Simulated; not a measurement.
# HfB2/SiC/Mg: conductance for both polarities, part 3 of 6

Both polarities of the barrier in HfB2/SiC/Mg, relaxed and compared. The lower electrode is HfB2 AlB2(0001), the upper one Mg hcp(0001); the barrier is SiC zinc blende(111) (whole bilayers). In the first transport cell, after relaxation, the nearest pair of electrode and barrier is Hf–C at 2.19 Å, along the normal, at the lower face and Mg–Si at 3.02 Å, at a slant, at the upper one. All share a net of side 3.15 Å, which strains the lower electrode by +0.0 %, the upper one by -1.2 % and the barrier by +1.7 %, against typed lattice constants near PBE's. The first steps treat the bulk electrodes alone.

PBE DFT, plane waves, PAW files (the session's first sound run).

So far. Step 4 (Relaxation, box 41.6 Å, polarity C face on the lower …): The largest force component on a free atom ends at 0.028 eV/Å. At one or more of this run's solves the program warned of density in the dipole ramp over its bound, where dipole, forces and levels can be off.

### 5. Transmission over a wide range of energy, polarity C face on the lower electrode, gap between the electrodes 12.76 Å

This step: PBE DFT, plane waves, PAW files; ballistic transmission by layer matching between semi-infinite leads.

System of this step: HfB2/SiC/Mg. The cell holds 35 atoms: 6 Hf, 10 B, 4 C, 4 Si and 11 Mg. Its edges and angles: a = 3.150 Å, b = 3.150 Å, c = 70.161 Å, α = 90.0°, β = 90.0°, γ = 120.0°. Regions: left electrode, 16 atoms (6 Hf and 10 B); barrier, 8 atoms (4 C and 4 Si); right electrode, 11 atoms (11 Mg). Vacuum lies along c.

The relaxed core is set between ideal electrode layers (this cell holds 8 atomic planes between the electrodes; where that differs from the relaxed slab, whole periods were copied in or cut out without a new relaxation), which the solver continues as semi-infinite leads. A wide energy window on a coarse mesh (12×12) shows where the Fermi level lies against the barrier's bands; the projected density of states shows how far the metals' states reach in.

Contents of input.yaml:

```yaml
crystal:
  lattice:
    - [3.15, 0.0, 0.0]
    - [-1.575, 2.7279800219, 0.0]
    - [0.0, 0.0, 70.1608252226]
  atoms:
    - { symbol: Hf, position: [0.0, 0.0, 0.0997707763] }
    - { symbol: B, position: [0.33333333, 0.66666667, 0.124608573] }
    - { symbol: B, position: [0.66666667, 0.33333333, 0.124608573] }
    - { symbol: Hf, position: [0.0, 0.0, 0.1494463697] }
    - { symbol: B, position: [0.33333333, 0.66666667, 0.1742841663] }
    - { symbol: B, position: [0.66666667, 0.33333333, 0.1742841663] }
    - { symbol: Hf, position: [0.0, 0.0, 0.199121963] }
    - { symbol: B, position: [0.33333333, 0.66666667, 0.2239597597] }
    - { symbol: B, position: [0.66666667, 0.33333333, 0.2239597597] }
    - { symbol: Hf, position: [0.0, 0.0, 0.2487975564] }
    - { symbol: B, position: [0.33333333, 0.66666667, 0.273635353] }
    - { symbol: B, position: [0.66666667, 0.33333333, 0.273635353] }
    - { symbol: Hf, position: [0.0, 0.0, 0.2984731497] }
    - { symbol: B, position: [0.33333333, 0.66666667, 0.3233109464] }
    - { symbol: B, position: [0.66666667, 0.33333333, 0.3233109464] }
    - { symbol: Hf, position: [0.0, 0.0, 0.3483573185] }
    - { symbol: C, position: [0.0, 0.0, 0.3796418424] }
    - { symbol: Si, position: [0.33333333, 0.66666667, 0.3877789225] }
    - { symbol: C, position: [0.33333333, 0.66666667, 0.4152338491] }
    - { symbol: Si, position: [0.66666667, 0.33333333, 0.4238054267] }
    - { symbol: C, position: [0.66666667, 0.33333333, 0.4511183128] }
    - { symbol: Si, position: [0.0, 0.0, 0.4596877441] }
    - { symbol: C, position: [0.0, 0.0, 0.4869850895] }
    - { symbol: Si, position: [0.33333333, 0.66666667, 0.4959515044] }
    - { symbol: Mg, position: [0.66666667, 0.33333333, 0.5302532145] }
    - { symbol: Mg, position: [0.33333333, 0.66666667, 0.5673148629] }
    - { symbol: Mg, position: [0.66666667, 0.33333333, 0.6043053474] }
    - { symbol: Mg, position: [0.33333333, 0.66666667, 0.641295832] }
    - { symbol: Mg, position: [0.66666667, 0.33333333, 0.6782863165] }
    - { symbol: Mg, position: [0.33333333, 0.66666667, 0.715276801] }
    - { symbol: Mg, position: [0.66666667, 0.33333333, 0.7522672856] }
    - { symbol: Mg, position: [0.33333333, 0.66666667, 0.7892577701] }
    - { symbol: Mg, position: [0.66666667, 0.33333333, 0.8262482546] }
    - { symbol: Mg, position: [0.33333333, 0.66666667, 0.8632387391] }
    - { symbol: Mg, position: [0.66666667, 0.33333333, 0.9002292237] }
kpoints:
  mp_grid: { grid: [12, 12, 1] }
scf:
  occupations: { method: fermi_dirac, width: 0.1 }
  max_iter: 150
hamiltonian:
  xc: pbe
output:
  transmission:
    kmesh: [12, 12]
    e_range: [-2, 3]
    de: 0.1
    leads: [[6, 9], [29, 31]]
  dos: { projected: true, e_range: [-6, 5], de: 0.05 }
  write_potential: true
  write_density: true
  volumetric_format: npy
  elf: true
```

Command:

```bash
$ dft run input.yaml --threads 4 --pin off --max-ram 10240MiB --backend cpu --events-out ev --progress --plain --runs-dir out
```

Numbers of over 12 decimals in the logs are rounded to 6 here.

The program printed:

```text
[...]
Crystal: 35 atoms, lattice volume = 602.902 Å³
Basis set: ecut = 420 eV, 11671 PW (Γ)
Bands: 199, of which v1, the nominal top of the filled ones, is band 164 counted from 1 (163 counted from 0)
Symmetry: 6 space group operations
[...]
k-points: 19 of 144 (time reversal used)
[...]
SCF iter   1: F=—  HF=-120611.143826 eV  |F-HF|=—  |Δ(HF+E_count)|=         —  Δρ=1.08e-2  dr2=2.94e2  ethr=1.77e-3  ⟨swp⟩=10.6  Hψ=20117  notcnv=0  defer=101
[...]
SCF iter  10: F=-120610.172738 eV  HF=-120610.172738 eV  |F-HF|=2.23e-9  |Δ(HF+E_count)|=   3.70e-8  Δρ=1.15e-6  dr2=1.55e-8  ethr=3.05e-11  ⟨swp⟩=19.5  Hψ=17500  notcnv=0
SCF 1 converged in 10 iterations: F = -120610.172738 eV  dr2 = 1.55e-8
[...]
transmission: 124 of 1235 steps passed
transmission: 248 of 1235 steps passed
[...]
transmission: 1235 of 1235 steps passed
WARN: The output density's exchange-correlation potential varies sharply where the density is thin. Do not read a vacuum level from v_tot or v_xc, or from such a field of the output density. On a cell that repeats whose density bears no net charge and no dipole along the vacuum's axis use v_es (v_loc + v_h of the components); under efield.dipole_correction with no amplitude use v_es + v_field, which holds any externa [...]
SCF converged after 10 iterations
Free energy (F): -120610.172738 eV
[...]
Internal energy: -120609.859109 eV  (E = F + TS)
E sigma→0 (E₀):  -120610.015923 eV
Entropy (-TS):   -0.313630 eV (-8.961 meV/atom)
Fermi energy:    8.933946 eV
[...]
--- Band table (eV; the first three rows and the last of 19) ---
  k-point 0: bands = [... 160 lower, 8.0695, 8.5247, 8.6351, 9.3068, 9.3914, 9.3914, 9.4082, 9.8061, ... 31 higher]
  k-point 1: bands = [... 160 lower, 7.9929, 8.5143, 8.6309, 9.0204, 9.3681, 9.4892, 9.5191, 9.8294, ... 31 higher]
  k-point 2: bands = [... 160 lower, 8.0129, 8.1363, 8.2842, 8.3860, 8.7624, 8.9488, 9.4356, 9.8441, ... 31 higher]
  k-point 18: bands = [... 160 lower, 8.7898, 8.8979, 8.9385, 9.0250, 9.0948, 9.1065, 9.1066, 9.2172, ... 31 higher]
--- Transmission ---
  basis      : 73 plane waves across, 65 finite elements along
  points     : 19, standing for a mesh of 12 x 12
  energies   : 51 from -2.000000 to 3.000000 eV about the Fermi level, 0.100000 eV apart; the leads are filled to 0.000000 eV, and channels, transmission and decay are at 0.000000 eV
  crystal 0  : B2Hf1, at the sites [6, 9], period 3.4853 Å, over 17.43 Å; its Hamiltonian steps by up to 139.8 meV: too much for a lead, lay more layers or, if its atoms are ordered, name the step of that order
    offset         : up to 0.0000 Å between an atom of the period and one for which it stands
    channels       : 3.402778e-1 a spin
    conductance    : none, the energies end too early or step too widely for 300 K: set another output.transmission.e_range or a lower de, or, where they end at an eighth of basis.ecutwfc, a higher one
    slowest decay  : 0.0989 /Å at (0.2500, 0.1667)
  crystal 1  : Mg2, at the sites [29, 31], period 5.1906 Å, over 28.55 Å; its Hamiltonian steps by up to 20.7 meV
[...]
channels       : 7.569444e-1 a spin
[...]
slowest decay  : 0.0155 /Å at (0.4167, 0.1667)
  junction   : crystal 0 to crystal 1, 15.54 to 48.19 Å
    transmission   : 5.346186e-5 a spin
[...]
```

It took 3.5 min on 4 threads of Arm Neoverse V1, shared host; peak memory 4 GiB.

This step gave:

* free energy: -120610.1727 eV
* Fermi energy: 8.934 eV
* level to which the leads are filled: 0 eV from the Fermi level
* transmission at the Fermi level (a spin, zone mean): 5.35e-5
* channels of the lower lead: 0.3403
* channels of the upper lead: 0.7569
* potential step in the lower lead: 139.8 meV
* potential step in the upper lead: 20.7 meV

One spin. Table of transmission, zone mean by energy, zero at the Fermi level:

energy (eV), transmission, zone mean and a bar:
```
    -2.00      0.047 ######
    -1.80      0.077 #########
    -1.70      0.155 ###################
    -1.50      0.047 ######
    -1.30      0.045 #####
    -1.00      0.010 #
    -0.80      0.003 
    -0.60      0.001 
    -0.30      0.000 
    -0.10      0.000 
     0.00      0.000 
     0.10      0.000 
     0.40      0.000 
     0.60      0.018 ##
     0.90      0.003 
     1.10      0.003 
     1.30      0.004 
     1.60      0.006 #
     1.80      0.011 #
     2.00      0.020 ##
     2.30      0.062 ########
     2.50      0.094 ###########
     2.80      0.115 ##############
     3.00      0.246 ##############################
```

One spin. Open channels, zone mean against energy, zero at the Fermi level:

```tsv
energy (eV)	lower lead	upper lead
-2.00	0.938	0.882
-1.80	0.812	0.965
-1.50	0.521	1
-1.30	0.604	0.965
-1.00	0.632	1.01
-0.80	0.632	0.840
-0.60	0.257	0.715
-0.30	0.257	0.924
-0.10	0.340	1.01
0.00	0.340	0.757
0.10	0.340	0.840
0.40	0.479	0.979
0.60	0.604	1.27
0.90	0.854	1.44
1.10	1.03	1.40
1.30	1.20	1.23
1.60	1.62	1.23
1.80	1.73	1.30
2.00	1.60	1.30
2.30	1.74	1.38
2.50	1.70	1.55
2.80	2.06	1.49
3.00	2.01	1.53
```

Transmission over k1 and k2. At 0.0000 eV from the Fermi level.

Ten even steps from '0' (0.00 × 1e-4) to '9' (7.21 × 1e-4):
```
000000000000
000000000000
000000000000
000008000000
000087780000
000007970000
000008778000
000000080000
000000000000
000000000000
000000000000
000000000000
```
Columns: k1 (b1) from -0.5 to 0.417; rows upwards: k2 (b2) from -0.5 to 0.417.

Open channels of the lower lead over k1 and k2. At 0.0000 eV from the Fermi level.

Ten even steps from '0' (0.00) to '9' (2.00):
```
000000005005
500090005000
000000000000
509009009055
000095590000
000005550000
000009559000
555090090090
000000000000
500050009000
050050000000
005050005050
```
Columns: k1 (b1) from -0.5 to 0.417; rows upwards: k2 (b2) from -0.5 to 0.417.

Open channels of the upper lead over k1 and k2. At 0.0000 eV from the Fermi level.

Ten even steps from '_' (0.00) to '@' (3.00):
```
**__--------__**________
__----______----____@@__
----__--------__----____
__--__----------__--____
**--__------------__--**
**__------------------__
****--__------------__--
______--__----------__--
--____----__--------__--
____@@____----______----
**________**__--------__
****__--__******__--__**
```
Columns: k1 (b1) from -0.5 to 0.417; rows upwards: k2 (b2) from -0.5 to 0.417.

Projected DOS an atom over height of the atomic layer and energy from the Fermi level. Layers: Hf B2 Hf B2 Hf B2 Hf B2 Hf B2 Hf C Si C Si C Si C Si Mg Mg Mg Mg Mg Mg Mg Mg Mg Mg Mg; projections on atoms miss part of the total, and the computed bands can run out at the top of the range; a column is the mean of 2 neighbouring layers, the last of those left over.

Values in states/eV, 22 rows by 15 columns, each cell a mean:
```
0.62 0.62 0.64 0.60 0.64 0.52 0.22 0.27 0.26 0.15 0.02 0.02 0.02 0.02 0.02
0.53 0.61 0.60 0.63 0.65 0.63 0.27 0.30 0.32 0.17 0.03 0.03 0.03 0.03 0.05
0.58 0.55 0.62 0.59 0.58 0.59 0.24 0.25 0.29 0.19 0.05 0.06 0.06 0.06 0.06
0.64 0.55 0.50 0.50 0.51 0.52 0.17 0.18 0.24 0.21 0.06 0.06 0.06 0.05 0.06
0.66 0.47 0.46 0.46 0.46 0.37 0.12 0.15 0.19 0.20 0.07 0.08 0.09 0.08 0.07
0.80 0.43 0.47 0.48 0.42 0.37 0.08 0.11 0.16 0.19 0.08 0.09 0.07 0.08 0.08
0.51 0.36 0.38 0.42 0.38 0.27 0.03 0.05 0.13 0.19 0.08 0.08 0.09 0.08 0.10
0.55 0.33 0.38 0.36 0.31 0.26 0.03 0.03 0.10 0.20 0.10 0.09 0.08 0.11 0.13
0.38 0.15 0.20 0.17 0.20 0.54 0.10 0.04 0.07 0.22 0.15 0.15 0.16 0.15 0.16
0.68 0.13 0.13 0.16 0.21 0.85 0.07 0.02 0.05 0.17 0.16 0.15 0.15 0.12 0.12
0.84 0.13 0.09 0.08 0.08 0.18 0.02 0.02 0.05 0.17 0.14 0.13 0.13 0.14 0.13
0.42 0.17 0.16 0.17 0.14 0.20 0.05 0.05 0.08 0.19 0.12 0.14 0.13 0.15 0.18
0.33 0.21 0.24 0.22 0.22 0.67 0.42 0.23 0.14 0.23 0.21 0.20 0.21 0.20 0.26
0.60 0.41 0.30 0.32 0.40 1.14 0.45 0.32 0.24 0.31 0.26 0.28 0.26 0.30 0.29
0.45 0.41 0.39 0.39 0.42 0.71 0.35 0.37 0.36 0.34 0.26 0.24 0.27 0.25 0.29
0.38 0.48 0.51 0.52 0.51 0.62 0.47 0.62 0.48 0.31 0.27 0.28 0.27 0.26 0.30
0.43 0.53 0.55 0.54 0.51 0.51 0.47 0.57 0.41 0.30 0.28 0.30 0.30 0.30 0.29
0.48 0.67 0.69 0.72 0.62 0.55 0.60 0.56 0.55 0.30 0.27 0.25 0.26 0.25 0.26
0.37 0.42 0.44 0.42 0.46 0.42 0.47 0.51 0.55 0.27 0.26 0.28 0.26 0.28 0.23
0.30 0.37 0.35 0.35 0.38 0.37 0.41 0.37 0.42 0.28 0.22 0.21 0.22 0.22 0.21
0.32 0.34 0.35 0.36 0.33 0.30 0.32 0.34 0.42 0.25 0.19 0.20 0.20 0.19 0.16
0.22 0.23 0.24 0.24 0.28 0.27 0.33 0.36 0.37 0.21 0.20 0.18 0.18 0.18 0.17
```
Columns: height of the atomic layer (Å) from 7.87 to 61.9 (not evenly spaced); rows upwards: energy from the Fermi level (eV) from -6 to 5.

Electrostatic potential energy in the ca plane at fractional y = 0.333, with atoms of B and Si and C and Mg within 0.2 Å of it. With pseudopotentials it is smooth inside the atoms' cores, unlike the true potential.

Ten even steps from '0' (-48 eV) to '9' (12 eV), each cell a mean:
```
87899888987789888899999999998656898888999999
31489999962269999999999999985102684138999999
10279999840048999999999999984000572006999999
42589999963379999999999999986202785248999999
88898888988889888899999999998767899889999999
98988777899998767899998889999999999988899988
88887667888898766789987789999999999887899987
99998777899998777899998889999989999988899988
```
Columns run along c (16.0 Å, from fractional 0.27 to 0.50 of the cell; values clipped at the 3rd and 97th percentile), rows up along a (3.1 Å). Atoms in or near the plane, at fractional coordinates: B at (0.27, 0.67), B at (0.32, 0.67), Si at (0.42, 0.67), C at (0.45, 0.67).

ELF in the ca plane at fractional y = 0.333, with atoms of B and Si and C and Mg within 0.2 Å of it. It is the smooth field of the valence electrons, not physical close to the nuclei.

Ten even steps from '0' (0.00) to '9' (0.71), each cell a mean:
```
00000000000135665322248999732236999852224799
00000000000136888754588536974468734885447852
00000000000146899876798103986579500697568830
00000000000136788654579647964358845885347964
00000000000134664222248999632225999852223799
00000000000123432234325887423323688632332488
00000000000123431245424776324532577523542367
00000000000124442233325898423323799632332589
```
Columns run along c (16.0 Å, from fractional 0.00 to 0.23 of the cell), rows up along a (3.1 Å). Atoms in or near the plane, at fractional coordinates: B at (0.12, 0.67), B at (0.17, 0.67), B at (0.22, 0.67).

Valence density in the ca plane at fractional y = 0.333, with atoms of B and Si and C and Mg within 0.2 Å of it. It is the smooth field of the valence electrons, not physical close to the nuclei.

Values in e/Å³, 5 rows by 16 columns, each cell a mean:
```
0.3 0.5 0.5 0.3 0.4 0.6 0.3 0.2 0.1 0.2 0.1 0.3 0.4 0.5 1.0 0.3
0.3 0.5 0.5 0.2 0.4 0.6 0.3 0.2 0.1 0.1 0.1 0.2 0.2 0.9 1.6 0.3
0.3 0.5 0.5 0.3 0.4 0.6 0.3 0.2 0.1 0.2 0.1 0.3 0.4 0.5 1.0 0.3
0.6 0.4 0.4 0.7 0.4 0.4 0.5 0.6 0.2 0.6 0.3 0.3 0.4 0.2 0.4 0.2
0.7 0.4 0.4 0.8 0.4 0.4 0.5 0.6 0.3 0.6 0.3 0.3 0.3 0.1 0.3 0.2
```
Columns run along c (16.0 Å, from fractional 0.25 to 0.48 of the cell), rows up along a (3.1 Å). Atoms in or near the plane, at fractional coordinates: B at (0.27, 0.67), B at (0.32, 0.67), Si at (0.42, 0.67), C at (0.45, 0.67).

At the Fermi level the transmission is 5.3e-5, as a zone mean for one spin on this coarse mesh. At the Fermi level the layers of this cell's barrier hold from 0.0075 to 0.25 states an eV and atom. In the worse lead the potential repeats within 140 meV, which the program flags as too much for a lead, so G carries that doubt.

(Continued in part 4 of 6.)

[Logs are printed without paths, hosts, clocks, repeated set-up lines and the standing remarks that a program may print on its own settings, such as how far it seeks lower states.]

[Hosts, paths, dates, database ids (printed as entryN), source tags and the programs' standing remarks are cut or masked in the printed files.]
